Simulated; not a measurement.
# Magnetoresistance across the layers: Pt(100) / 4 Fe(100) / 4 Pt(100) / 4 Fe(100) / Pt(100), part 2 of 3

Wanted: ballistic GMR of Pt(100) / 4 Fe(100) / 4 Pt(100) / 4 Fe(100) / Pt(100) and its neighbours in thickness.

unnamed code; plane-wave DFT, PBE, PAW files, collinear spin; ballistic transport by layer matching (Landauer), zero bias; PAW set soft_1.

So far, lead conductance per cell (G₀): step 2 (parallel, 4-layer spacer) 2.04. Also absolute magnetization (μB): step 2 23.3.

## Step 3: Antiparallel, 4-layer spacer, alignment antiparallel

The second film's moments are reversed.

input.yaml reads:

```yaml
crystal:
  lattice:
    - [2.7731313745, 0.0, 0.0]
    - [0.0, 2.7731313745, 0.0]
    - [0.0, 0.0, 35.7818959416]
  atoms:
    - { symbol: Pt, position: [0.0, 0.0, 0.0274007281] }
    - { symbol: Pt, position: [0.5, 0.5, 0.0822021842] }
    - { symbol: Pt, position: [0.0, 0.0, 0.1370036403] }
    - { symbol: Pt, position: [0.5, 0.5, 0.1918050964] }
    - { symbol: Fe, position: [0.0, 0.0, 0.2406047324], spin: 3.0 }
    - { symbol: Fe, position: [0.5, 0.5, 0.2834025482], spin: 3.0 }
    - { symbol: Fe, position: [0.0, 0.0, 0.326200364], spin: 3.0 }
    - { symbol: Fe, position: [0.5, 0.5, 0.3689981799], spin: 3.0 }
    - { symbol: Pt, position: [0.0, 0.0, 0.4177978158] }
    - { symbol: Pt, position: [0.5, 0.5, 0.4725992719] }
    - { symbol: Pt, position: [0.0, 0.0, 0.5274007281] }
    - { symbol: Pt, position: [0.5, 0.5, 0.5822021842] }
    - { symbol: Fe, position: [0.0, 0.0, 0.6310018201], spin: -3.0 }
    - { symbol: Fe, position: [0.5, 0.5, 0.673799636], spin: -3.0 }
    - { symbol: Fe, position: [0.0, 0.0, 0.7165974518], spin: -3.0 }
    - { symbol: Fe, position: [0.5, 0.5, 0.7593952676], spin: -3.0 }
    - { symbol: Pt, position: [0.0, 0.0, 0.8081949036] }
    - { symbol: Pt, position: [0.5, 0.5, 0.8629963597] }
    - { symbol: Pt, position: [0.0, 0.0, 0.9177978158] }
    - { symbol: Pt, position: [0.5, 0.5, 0.9725992719] }
magnetization:
  spin_polarized: true
kpoints:
  mp_grid: { grid: [15, 15, 1] }
hamiltonian:
  xc: pbe
  pseudopotentials: { kind: paw, paw: { folder: soft_1 } }
scf:
  occupations: { method: fermi_dirac, width: 0.05 }
output:
  transmission:
    leads: [[0, 1]]
    kmesh: [22, 22]
    e_range: [-0.27, 0.27]
    de: 0.036
  write_potential: true
  write_density: true
  volumetric_format: npy
  elf: true
```

Run with:

```bash
$ dft run input.yaml --threads 8 --pin off --max-ram 15360MiB --backend cpu --events-out ev --progress --plain --runs-dir out
```

Numbers of over 12 decimals in the logs are rounded to 6 here.

The program printed:

```text
[...]
Crystal: 20 atoms, lattice volume = 275.172 Å³
Basis set: ecut = 420 eV, 5475 PW (Γ)
Bands: 221, of which v1, the nominal top of the filled ones, is band 172 counted from 1 (171 counted from 0)
Symmetry: 8 space group operations
[...]
k-points: 36 of 225
[...]
Starting moments: Σ|m| = 24 μB on 8 of 20 sites
Starting magnetic order: antiferromagnet; an inversion exchanges its spin sublattices: spin-degenerate at every k-point
[...]
SCF iter   1: F=—  HF=-186144.158691 eV  |F-HF|=—  |Δ(HF+E_count)|=         —  Δρ=7.58e-2 (↑7.58e-2 ↓7.58e-2)  dr2=1.01e3  dr2_m=3.26e0  M=-0.000 μB ∫|m|=18.243 μB  β_m=0.30  ethr=3.10e-3  ⟨swp⟩=4.4  Hψ=48667  notcnv=0  defer=1232
[...]
SCF iter  23: F=-186141.017689 eV  HF=-186141.017689 eV  |F-HF|=7.74e-8  |Δ(HF+E_count)|=   1.14e-9  Δρ=9.84e-7 (↑9.70e-7 ↓9.84e-7)  dr2=7.80e-8  dr2_m=2.45e-10  M=-0.000 μB ∫|m|=23.399 μB  ethr=7.49e-12  ⟨swp⟩=8.5  Hψ=61083  notcnv=0
SCF 1 converged in 23 iterations: F = -186141.017689 eV  dr2 = 7.80e-8
[...]
transmission: 954 of 9516 steps passed
transmission: 1912 of 9516 steps passed
[...]
transmission: 9516 of 9516 steps passed
SCF converged after 23 iterations
Magnetization: -0.0000 μB (172.0000 up, 172.0000 down)
Absolute magnetization: 23.4060 μB (∫|ρ↑−ρ↓|, with the PAW one-centre terms)
[...]
Per-site moments (μB) at R_I (Å): [(-0.00786343, 1.143917), (0.00779824, 1.143917), (0.043369, 1.143917), (0.304403, 1.083089), (2.756099, 1.026311), (2.539018, 1.026311), (2.536077, 1.026311), (2.749430, 1.026311), (0.315072, 1.083089), (0.035803, 1.143917), (-0.035803, 1.143917), (-0.315072, 1.083089), (-2.749432, 1.026311), (-2.536077, 1.026311), (-2.539017, 1.026311), (-2.756100, 1.026311), (-0.304403, 1.083089), (-0.043369, 1.143917), (-0.00779822, 1.143917), (0.00786337, 1.143917)]
Free energy (F): -186141.017689 eV
[...]
Internal energy: -186140.803491 eV  (E = F + TS)
E sigma→0 (E₀):  -186140.910590 eV
Entropy (-TS):   -0.214198 eV (-10.710 meV/atom)
Fermi energy:    21.530629 eV
[...]
--- Band table (eV; the first three rows and the last of 72) ---
  k-point 0 ↑: bands = [... 168 lower, 21.1278, 21.2571, 21.2571, 21.2885, 21.2885, 21.3207, 21.3317, 21.3891, ... 45 higher]
  k-point 1 ↑: bands = [... 168 lower, 21.0889, 21.1026, 21.1404, 21.2451, 21.2742, 21.2802, 21.3821, 21.4896, ... 45 higher]
  k-point 2 ↑: bands = [... 168 lower, 20.9696, 21.0238, 21.1808, 21.2741, 21.2932, 21.3913, 21.4074, 21.5351, ... 45 higher]
  k-point 35 ↓: bands = [... 168 lower, 22.0104, 22.0232, 22.6063, 22.7174, 22.9901, 23.1877, 23.2145, 23.2244, ... 45 higher]
--- Transmission ---
  basis      : 69 plane waves across, 61 finite elements along
  points     : 78, standing for a mesh of 22 x 22
[...]
filled         : 13.8 meV over the level at which it is neutral
    channels       : 1.969008e0 up, 1.969008e0 down
[...]
slowest decay  : 0.0261 /Å at (0.4545, 0.4091)
  junction   : crystal 0 to crystal 0, 0.70 to 34.52 Å
    transmission   : 2.822700e-1 up, 2.823515e-1 down
[...]
resistance     : 3.5472e-3 Ω µm² beyond half of each lead's own
```

The job ended after 5.7 min (8 threads of Intel Xeon at 2.70GHz, shared host; peak memory 4.6 GiB).

Numbers from this step:

```
free energy                                                                : -186141.0177 eV
energy at zero smearing                                                    : -186140.9106 eV
absolute magnetization                                                     : 23.41 μB
step of the lead's potential                                               : 16.6 meV
ballistic conductance of the lead                                          : 2.08e15 S/m²
estimated errors of the lead's conductance                                 : 0, 7.4, 2.7 % (band edges, k-mesh, distance from neutral)
lead conductance per cell                                                  : 2.062 G₀
conductance of the junction                                                : 2.48e14 S/m²
junction conductance per cell                                              : 0.2464 G₀
estimated errors of the junction's conductance                             : 3.1, 0.1, 9.2, 29.1, 3.1 % (energy step, band edges, k-mesh, leads' steps, distance from neutral)
area resistance that the stack adds (contact term taken off, spin by spin) : 3.547 fΩ m²
```

Per spin. The transmission, zone mean by energy, zero at the Fermi level:

| energy (eV) | T up | T down |
| --- | --- | --- |
| -0.270 | 0.242 | 0.242 |
| -0.234 | 0.254 | 0.254 |
| -0.198 | 0.256 | 0.255 |
| -0.162 | 0.265 | 0.265 |
| -0.126 | 0.231 | 0.231 |
| -0.090 | 0.211 | 0.211 |
| -0.054 | 0.214 | 0.213 |
| -0.018 | 0.219 | 0.219 |
| 0.018 | 0.282 | 0.282 |
| 0.054 | 0.277 | 0.277 |
| 0.090 | 0.264 | 0.264 |
| 0.126 | 0.258 | 0.258 |
| 0.162 | 0.263 | 0.264 |
| 0.198 | 0.245 | 0.245 |
| 0.234 | 0.225 | 0.227 |
| 0.270 | 0.234 | 0.235 |

Transmission over k1 and k2. At -0.0180 eV from the Fermi level (the log's summary may quote the solved energy on the other side of it), spin up.

log10 of the mean of each cell. Values, 12 rows by 16 columns:
```
-0.7 -1.0 -1.2 -1.0 -1.4 -3.6 -3.6 -0.7 -1.1 -0.9 -3.8 -3.1 -1.1 -1.1 -1.1 -1.1
-1.8 -1.1 -0.9 -0.7 -0.5 -0.5 -0.8 -0.9 -1.4 -0.8 -0.8 -0.5 -0.6 -0.8 -0.9 -1.3
-2.4 -1.0 -0.7 -0.5 -0.3 -0.3 -0.6 -0.7 -1.1 -0.9 -0.5 -0.3 -0.3 -0.5 -0.7 -1.3
-4.0 -3.2 -0.6 -0.4 -0.2 -0.1 -0.3 -0.3 -0.7 -0.4 -0.2 -0.1 -0.2 -0.4 -0.7 -3.4
-2.2 -1.6 -0.8 -0.8 -0.6 -0.3 -0.3 -0.8 -0.9 -0.6 -0.2 -0.3 -0.7 -0.8 -1.0 -1.6
-1.5 -0.9 -1.2 -1.1 -0.8 -0.5 -1.1 -0.4 -0.2 -0.6 -0.9 -0.5 -0.9 -1.2 -1.0 -0.9
-1.4 -0.8 -0.8 -0.9 -0.7 -0.3 -0.6 -1.1 -0.4 -1.0 -0.5 -0.3 -0.8 -0.9 -0.8 -0.8
-4.0 -4.0 -0.7 -0.5 -0.3 -0.1 -0.2 -0.4 -0.8 -0.4 -0.1 -0.1 -0.3 -0.6 -0.9 -3.8
-3.7 -1.4 -0.6 -0.4 -0.2 -0.2 -0.4 -0.5 -0.9 -0.6 -0.3 -0.2 -0.3 -0.4 -0.7 -1.7
-1.9 -1.0 -0.8 -0.6 -0.4 -0.4 -0.8 -0.9 -1.3 -0.9 -0.6 -0.4 -0.5 -0.7 -0.8 -1.2
-1.4 -1.0 -1.0 -0.8 -0.8 -0.9 -1.2 -0.7 -1.1 -0.8 -1.2 -0.9 -0.8 -0.9 -0.9 -1.2
-0.5 -0.9 -1.7 -1.9 -3.5 -3.9 -3.7 -1.1 -1.5 -1.3 -3.8 -3.9 -3.4 -1.7 -1.9 -0.7
```
Columns: k1 (b1) from -0.5 to 0.455; rows upwards: k2 (b2) from -0.5 to 0.455.

Transmission over k1 and k2. At -0.0180 eV from the Fermi level (the log's summary may quote the solved energy on the other side of it), spin down.

log10 of the mean of each cell. Values, 12 rows by 16 columns:
```
-0.7 -1.0 -1.2 -1.0 -1.4 -3.6 -3.3 -0.7 -1.1 -0.9 -3.6 -3.1 -1.1 -1.1 -1.1 -1.1
-1.9 -1.1 -0.9 -0.7 -0.5 -0.5 -0.8 -0.9 -1.4 -0.8 -0.8 -0.5 -0.6 -0.8 -0.9 -1.3
-2.4 -1.0 -0.7 -0.5 -0.3 -0.3 -0.6 -0.7 -1.1 -0.9 -0.5 -0.3 -0.3 -0.5 -0.7 -1.3
-4.0 -3.2 -0.6 -0.4 -0.2 -0.1 -0.2 -0.3 -0.7 -0.4 -0.2 -0.1 -0.2 -0.4 -0.7 -3.4
-2.1 -1.6 -0.8 -0.8 -0.6 -0.3 -0.3 -0.8 -0.9 -0.6 -0.2 -0.3 -0.7 -0.8 -1.0 -1.6
-1.4 -0.8 -1.2 -1.1 -0.8 -0.5 -1.1 -0.4 -0.2 -0.6 -0.9 -0.5 -0.9 -1.2 -1.0 -0.9
-1.4 -0.8 -0.8 -0.9 -0.7 -0.3 -0.6 -1.1 -0.4 -1.0 -0.5 -0.3 -0.8 -0.9 -0.8 -0.8
-3.9 -3.8 -0.7 -0.5 -0.3 -0.1 -0.2 -0.4 -0.8 -0.4 -0.1 -0.1 -0.3 -0.6 -0.9 -3.6
-3.7 -1.4 -0.6 -0.4 -0.2 -0.2 -0.4 -0.5 -0.9 -0.6 -0.3 -0.2 -0.3 -0.4 -0.7 -1.7
-1.9 -1.0 -0.8 -0.6 -0.4 -0.4 -0.8 -0.9 -1.3 -0.9 -0.7 -0.4 -0.5 -0.7 -0.8 -1.2
-1.4 -1.0 -1.0 -0.8 -0.8 -0.9 -1.2 -0.7 -1.1 -0.8 -1.2 -0.9 -0.8 -0.9 -0.9 -1.2
-0.5 -0.9 -1.7 -1.9 -3.5 -3.9 -3.4 -1.0 -1.4 -1.2 -3.6 -3.9 -3.4 -1.7 -1.9 -0.7
```
Columns: k1 (b1) from -0.5 to 0.455; rows upwards: k2 (b2) from -0.5 to 0.455.

Spin density in the ca plane at fractional y = 0.000, with atoms of Pt and Fe within 0.2 Å of it.

Values in e/Å³, 5 rows by 16 columns, each cell a mean:
```
0.0 0.0 0.0 0.0 0.0 0.0 0.0 0.0 1.8 0.4 0.0 1.6 0.5 0.0 0.1 0.1
0.0 0.0 0.0 0.0 0.0 0.0 0.0 0.0 0.1 0.0 0.0 0.1 0.0 0.0 0.0 0.0
0.0 0.0 0.0 0.0 0.0 0.0 0.0 0.0 0.0 0.0 0.0 0.0 0.0 0.0 0.0 0.0
0.0 0.0 0.0 0.0 0.0 0.0 0.0 0.0 0.4 0.1 0.0 0.4 0.1 0.0 0.0 0.1
0.0 0.0 0.0 0.0 0.0 0.0 0.0 0.1 2.9 0.6 0.0 2.6 0.8 0.0 0.1 0.1
```
Columns run along c (16.0 Å, from fractional 0.00 to 0.45 of the cell), rows up along a (2.8 Å). Atoms in or near the plane, at fractional coordinates: Pt at (0.03, 0.00), Pt at (0.14, 0.00), Fe at (0.24, 0.00), Fe at (0.33, 0.00), Pt at (0.42, 0.00).

Valence density in the ca plane at fractional y = 0.000, with atoms of Pt and Fe within 0.2 Å of it. It is the smooth field of the valence electrons, not physical close to the nuclei.

Ten steps, logarithmic in the rise over the least value, from '0' (0 e/Å³) to '9' (27 e/Å³), each cell a mean:
```
10000389730002698510013677630000146775200001
10000146420001355210002465410000125653100001
00110011110000111100001233210000012321100100
01110000000000000000000111100111001110001110
01110001100000011000001122100110011211001110
00000134310001233100001344310000024542100001
10000368630001577410013577520000136765200001
10000489841002799610014677630000147876200002
```
Columns run along c (16.0 Å, from fractional 0.17 to 0.62 of the cell), rows up along a (2.8 Å). Atoms in or near the plane, at fractional coordinates: Fe at (0.24, 0.00), Fe at (0.33, 0.00), Pt at (0.42, 0.00), Pt at (0.53, 0.00).

Electrostatic potential energy in the ca plane at fractional y = 0.000, with atoms of Pt and Fe within 0.2 Å of it. With pseudopotentials it is smooth inside the atoms' cores, unlike the true potential.

Values in eV, 5 rows by 16 columns, each cell a mean:
```
  4 -42   9  24  -1 -41  12  23  -9 -18  22  -5 -21  21   3 -42
 19   2  20  22  18   3  21  22  16  13  23  17  12  22  19   3
 22  18  22  21  22  19  22  21  22  21  23  22  21  22  22  18
 15 -15  17  23  12 -15  19  22   8   3  23  10   1  22  14 -15
  0 -47   5  24  -6 -46  10  23 -15 -24  22 -10 -27  21  -2 -47
```
Columns run along c (16.0 Å, from fractional 0.38 to 0.83 of the cell; values clipped at the 3rd and 97th percentile), rows up along a (2.8 Å). Atoms in or near the plane, at fractional coordinates: Pt at (0.42, 0.00), Pt at (0.53, 0.00), Fe at (0.63, 0.00), Fe at (0.72, 0.00), Pt at (0.81, 0.00).

The conductance of the junction is 2.5e14 S/m², 49 % under the 4.9e14 S/m² of the last finished run.

## Step 4: Magnetoresistance, 4-layer spacer

This step: plane-wave DFT, PBE, PAW files, collinear spin; ballistic transport by layer matching (Landauer), zero bias; (parallel - antiparallel) / antiparallel conductance; PAW set soft_1.

Numbers from this step:

```yaml
parallel: 4.88e14
antiparallel: 2.48e14
magnetoresistance: 96.44 %
```

Parallel films pass 0.488 and antiparallel ones 0.248×10¹⁵ S/m², a magnetoresistance of 96 %: one spin passes both films easily only when they are parallel.

## Step 5: Coupling energy, 4-layer spacer

This step: plane-wave DFT, PBE, PAW files, collinear spin; ballistic transport by layer matching (Landauer), zero bias; (E parallel - E antiparallel) / 2A, printed in mJ/m^2; PAW set soft_1.

This step gave:

```
E parallel less E antiparallel : -0.001583 eV
coupling of the two films      : -1.649 mJ/m²
```

The parallel state lies lower, by 1.6 meV per cell.

## Step 6: Parallel, 5-layer spacer, spacer layers 5

The spacer grows to 5 layers, parallel moments first.

This step: plane-wave DFT, PBE, PAW files, collinear spin; ballistic transport by layer matching (Landauer), zero bias; PAW set soft_1.

System of this step: Pt(100) / 4 Fe(100) / 5 Pt(100) / 4 Fe(100) / Pt(100). The cell holds 22 atoms: 14 Pt and 8 Fe. Cell: a = 2.773 Å, b = 2.773 Å, c = 39.704 Å, α = 90.0°, β = 90.0°, γ = 90.0°. It derives from Pt and Fe. Regions: lead, 9 atoms (9 Pt); films, 13 atoms (8 Fe and 5 Pt). The structure is stacked along c, and the current runs across the ab planes.

input.yaml reads:

```yaml
crystal:
  lattice:
    - [2.7731313745, 0.0, 0.0]
    - [0.0, 2.7731313745, 0.0]
    - [0.0, 0.0, 39.7036959416]
  atoms:
    - { symbol: Pt, position: [0.0, 0.0, 0.0246941746] }
    - { symbol: Pt, position: [0.5, 0.5, 0.0740825238] }
    - { symbol: Pt, position: [0.0, 0.0, 0.123470873] }
    - { symbol: Pt, position: [0.5, 0.5, 0.1728592222] }
    - { symbol: Fe, position: [0.0, 0.0, 0.2168385913], spin: 3.0 }
    - { symbol: Fe, position: [0.5, 0.5, 0.2554089802], spin: 3.0 }
    - { symbol: Fe, position: [0.0, 0.0, 0.293979369], spin: 3.0 }
    - { symbol: Fe, position: [0.5, 0.5, 0.3325497579], spin: 3.0 }
    - { symbol: Pt, position: [0.0, 0.0, 0.376529127] }
    - { symbol: Pt, position: [0.5, 0.5, 0.4259174762] }
    - { symbol: Pt, position: [0.0, 0.0, 0.4753058254] }
    - { symbol: Pt, position: [0.5, 0.5, 0.5246941746] }
    - { symbol: Pt, position: [0.0, 0.0, 0.5740825238] }
    - { symbol: Fe, position: [0.5, 0.5, 0.6180618929], spin: 3.0 }
    - { symbol: Fe, position: [0.0, 0.0, 0.6566322817], spin: 3.0 }
    - { symbol: Fe, position: [0.5, 0.5, 0.6952026706], spin: 3.0 }
    - { symbol: Fe, position: [0.0, 0.0, 0.7337730595], spin: 3.0 }
    - { symbol: Pt, position: [0.5, 0.5, 0.7777524286] }
    - { symbol: Pt, position: [0.0, 0.0, 0.8271407778] }
    - { symbol: Pt, position: [0.5, 0.5, 0.876529127] }
    - { symbol: Pt, position: [0.0, 0.0, 0.9259174762] }
    - { symbol: Pt, position: [0.5, 0.5, 0.9753058254] }
magnetization:
  spin_polarized: true
kpoints:
  mp_grid: { grid: [15, 15, 1] }
hamiltonian:
  xc: pbe
  pseudopotentials: { kind: paw, paw: { folder: soft_1 } }
scf:
  occupations: { method: fermi_dirac, width: 0.05 }
output:
  transmission:
    leads: [[0, 1]]
    kmesh: [22, 22]
    e_range: [-0.27, 0.27]
    de: 0.036
  write_potential: true
  write_density: true
  volumetric_format: npy
```

The program printed:

```text
[...]
Crystal: 22 atoms, lattice volume = 305.332 Å³
Basis set: ecut = 420 eV, 6081 PW (Γ)
Bands: 243, of which v1, the nominal top of the filled ones, is band 190 counted from 1 (189 counted from 0)
Symmetry: 16 space group operations
[...]
k-points: 36 of 225
[...]
Starting moments: Σ|m| = 24 μB on 8 of 22 sites
[...]
points     : 78, standing for a mesh of 22 x 22
[...]
filled         : 16.0 meV over the level at which it is neutral
    channels       : 1.969008e0 up, 1.969008e0 down
[...]
slowest decay  : 0.0261 /Å at (0.4545, 0.4091)
  junction   : crystal 0 to crystal 0, -0.70 to 37.04 Å
    transmission   : 7.163854e-1 up, 2.347273e-1 down
[...]
resistance     : 1.5184e-3 Ω µm² beyond half of each lead's own
[key lines of the parts left out:]
SCF converged after 24 iterations
Magnetization: 22.1757 μB (201.0879 up, 178.9121 down)
Free energy (F): -211190.424251 eV
Fermi energy:    21.719433 eV
```

Wall time 5.8 min (8 threads); peak memory 5.2 GiB; 34 min of CPU time.

Numbers from this step:

* free energy: -211190.4243 eV
* energy at zero smearing: -211190.3058 eV
* Fermi energy: 21.72 eV
* magnetization: 22.18 μB
* absolute magnetization: 23.33 μB
* step of the lead's potential: 7.1 meV
* ballistic conductance of the lead: 2.07e15 S/m²
* estimated errors of the lead's conductance: 0, 7.5, 3.2 % (band edges, k-mesh, distance from neutral)
* lead conductance per cell: 2.053 G₀
* conductance of the junction: 4.61e14 S/m²
* junction conductance per cell: 0.4577 G₀
* estimated errors of the junction's conductance: 1, 0.8, 8.5, 7.7, 0.2 % (energy step, band edges, k-mesh, leads' steps, distance from neutral)
* area resistance that the stack adds (contact term taken off, spin by spin): 1.518 fΩ m²

Per spin. Table of transmission, zone mean by energy, zero at the Fermi level:

```
energy (eV)   T up  T down
     -0.270   1.08   0.125
     -0.234  0.961   0.175
     -0.198  0.914   0.181
     -0.162  0.873   0.122
     -0.126  0.774   0.175
     -0.090  0.745   0.192
     -0.054  0.743   0.193
     -0.018  0.698   0.185
      0.018  0.716   0.235
      0.054  0.662   0.257
      0.090  0.713   0.247
      0.126  0.659   0.216
      0.162  0.729   0.195
      0.198  0.698   0.168
      0.234  0.682   0.179
      0.270  0.674   0.198
```

The conductance of the junction is 4.6e14 S/m², 1.9 times the 2.5e14 S/m² of the last finished run.

## Step 7: Antiparallel, 5-layer spacer, spacer layers 5, alignment antiparallel

The second film's moments are reversed.

input.yaml, as its differences from that of step 6:

```diff
@@ -19,6 +19,6 @@
     - { symbol: Pt, position: [0.0, 0.0, 0.5740825238] }
-    - { symbol: Fe, position: [0.5, 0.5, 0.6180618929], spin: 3.0 }
-    - { symbol: Fe, position: [0.0, 0.0, 0.6566322817], spin: 3.0 }
-    - { symbol: Fe, position: [0.5, 0.5, 0.6952026706], spin: 3.0 }
-    - { symbol: Fe, position: [0.0, 0.0, 0.7337730595], spin: 3.0 }
+    - { symbol: Fe, position: [0.5, 0.5, 0.6180618929], spin: -3.0 }
+    - { symbol: Fe, position: [0.0, 0.0, 0.6566322817], spin: -3.0 }
+    - { symbol: Fe, position: [0.5, 0.5, 0.6952026706], spin: -3.0 }
+    - { symbol: Fe, position: [0.0, 0.0, 0.7337730595], spin: -3.0 }
     - { symbol: Pt, position: [0.5, 0.5, 0.7777524286] }
```

The program printed:

```text
[...]
Crystal: 22 atoms, lattice volume = 305.332 Å³
Basis set: ecut = 420 eV, 6081 PW (Γ)
Bands: 243, of which v1, the nominal top of the filled ones, is band 190 counted from 1 (189 counted from 0)
Symmetry: 8 space group operations
[...]
k-points: 36 of 225
[...]
Starting moments: Σ|m| = 24 μB on 8 of 22 sites
[...]
points     : 78, standing for a mesh of 22 x 22
[...]
filled         : 13.0 meV over the level at which it is neutral
    channels       : 1.969008e0 up, 1.969008e0 down
[...]
slowest decay  : 0.0264 /Å at (0.4545, 0.4091)
  junction   : crystal 0 to crystal 0, -0.70 to 37.04 Å
    transmission   : 2.382640e-1 up, 2.382221e-1 down
[...]
resistance     : 3.6061e-3 Ω µm² beyond half of each lead's own
[key lines of the parts left out:]
SCF converged after 25 iterations
Magnetization: -0.0000 μB (190.0000 up, 190.0000 down)
Free energy (F): -211190.417563 eV
Fermi energy:    21.717962 eV
```

The job ended after 7.5 min (8 threads; peak memory 5.5 GiB).

This step gave:

* free energy: -211190.4176 eV
* energy at zero smearing: -211190.2965 eV
* absolute magnetization: 23.40 μB
* step of the lead's potential: 6.6 meV
* ballistic conductance of the lead: 2.08e15 S/m²
* estimated errors of the lead's conductance: 0, 7.4, 2.5 % (band edges, k-mesh, distance from neutral)
* lead conductance per cell: 2.065 G₀
* conductance of the junction: 2.45e14 S/m²
* junction conductance per cell: 0.2429 G₀
* estimated errors of the junction's conductance: 0.6, 1.8, 9.6, 13.4, 0.1 % (energy step, band edges, k-mesh, leads' steps, distance from neutral)
* area resistance that the stack adds (contact term taken off, spin by spin): 3.606 fΩ m²

Per spin. Transmission, zone mean against energy, zero at the Fermi level:

```csv
energy (eV),T up,T down
-0.270,0.224,0.224
-0.234,0.277,0.277
-0.198,0.261,0.261
-0.162,0.272,0.272
-0.126,0.278,0.278
-0.090,0.279,0.280
-0.054,0.255,0.253
-0.018,0.213,0.213
0.018,0.238,0.238
0.054,0.267,0.267
0.090,0.261,0.261
0.126,0.267,0.267
0.162,0.261,0.262
0.198,0.257,0.261
0.234,0.235,0.235
0.270,0.244,0.244
```

The conductance of the junction is 2.4e14 S/m², 47 % under the 4.6e14 S/m² of the last finished run.

## Step 8: Magnetoresistance, 5-layer spacer

This step: plane-wave DFT, PBE, PAW files, collinear spin; ballistic transport by layer matching (Landauer), zero bias; (parallel - antiparallel) / antiparallel conductance; PAW set soft_1.

This step gave:

```yaml
parallel: 4.61e14
antiparallel: 2.45e14
magnetoresistance: 88.46 %
```

Parallel films pass 0.461 and antiparallel ones 0.245×10¹⁵ S/m², a magnetoresistance of 88 %: one spin passes both films easily only when they are parallel.

## Step 9: Coupling energy, 5-layer spacer

This step: plane-wave DFT, PBE, PAW files, collinear spin; ballistic transport by layer matching (Landauer), zero bias; (E parallel - E antiparallel) / 2A, printed in mJ/m^2; PAW set soft_1.

Numbers from this step:

```yaml
e_parallel_less_e_antiparallel: -0.009362 eV
coupling_of_the_two_films: -9.752 mJ/m²
```

The parallel state lies lower, by 9.4 meV per cell.

(Part 2 of 3 ends here.)

[Logs are printed without paths, hosts, clocks, repeated set-up lines and the standing remarks that a program may print on its own settings, such as how far it seeks lower states.]

[Hosts, paths, dates, database ids (printed as entryN), source tags and the programs' standing remarks are cut or masked in the printed files.]
